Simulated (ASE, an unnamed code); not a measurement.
# What went wrong? CaS/ZrS superlattice along [001] (32 atoms)

Program: the unnamed code. The cell: 8 Ca, 16 S and 8 Zr.

input.yaml

```yaml
crystal:
  lattice:
    - [3.71231, 0.0, 0.0]
    - [0.0, 3.71231, 0.0]
    - [0.0, 0.0, 45.0954]
  atoms:
    - { symbol: Ca, position: [0.99893, 0.9979, 0.99933] }
    - { symbol: S, position: [0.49917, 0.50358, 0.99968] }
    - { symbol: Ca, position: [0.50654, 0.50453, 0.06662] }
    - { symbol: S, position: [0.00563, 0.00875, 0.0675] }
    - { symbol: Ca, position: [0.00427, 0.00678, 0.13384] }
    - { symbol: S, position: [0.49873, 0.49398, 0.13401] }
    - { symbol: Ca, position: [0.50434, 0.49401, 0.20004] }
    - { symbol: S, position: [0.00057, 0.99897, 0.20084] }
    - { symbol: Ca, position: [0.9946, 0.99655, 0.26785] }
    - { symbol: S, position: [0.50404, 0.49333, 0.26706] }
    - { symbol: Ca, position: [0.49137, 0.4977, 0.33365] }
    - { symbol: S, position: [7.0e-05, 0.99846, 0.33387] }
    - { symbol: Ca, position: [0.99304, 0.99953, 0.40057] }
    - { symbol: S, position: [0.4997, 0.48408, 0.40004] }
    - { symbol: Ca, position: [0.50828, 0.49102, 0.4667] }
    - { symbol: S, position: [0.98893, 0.99761, 0.46766] }
    - { symbol: Zr, position: [0.99674, 0.99977, 0.53407] }
    - { symbol: S, position: [0.49743, 0.50212, 0.53442] }
    [... 8 atom lines left out ...]
    - { symbol: Zr, position: [0.49858, 0.4992, 0.82536] }
    - { symbol: S, position: [0.9893, 0.99803, 0.82561] }
    - { symbol: Zr, position: [0.00037, 0.01201, 0.88323] }
    - { symbol: S, position: [0.51007, 0.49686, 0.88395] }
    - { symbol: Zr, position: [0.50468, 0.49492, 0.94204] }
    - { symbol: S, position: [0.00273, 0.00117, 0.94129] }
kpoints:
  mp_grid: { grid: [4, 4, 1] }
hamiltonian:
  xc: pbe
scf:
  occupations: { method: fermi_dirac, width: 0.05 }
  max_iter: 100
output:
  forces: true
magnetization:
  spin_polarized: [1, 2]
```

Started as:

```console
$ dft run input.yaml --threads 4 --pin off --max-ram 8192MiB --backend cpu --events-out ev --progress --plain --runs-dir out
```

The log of the run:

```text
Error: YAML parse error: error: line 49 column 19: expected string scalar
  --> <input>:49:19
   |
47 |   forces: true
48 | magnetization:
49 |   spin_polarized: [1, 2]
   |                   ^ expected string scalar
```

The job ended after 0.04 s (4 threads of AMD EPYC 7R43, shared host; peak memory 0.09 GiB).

Q: Name the fault and the fix.

A value that the key doesn't take: magnetization.spin_polarized = [1, 2].

The fix is to take out magnetization.spin_polarized.

The program refused it before any cycle.

[Logs are printed without paths, hosts, clocks, repeated set-up lines and the standing remarks that a program may print on its own settings, such as how far it seeks lower states.]

[Hosts, paths, dates, database ids (printed as entryN), source tags and the programs' standing remarks are cut or masked in the printed files.]
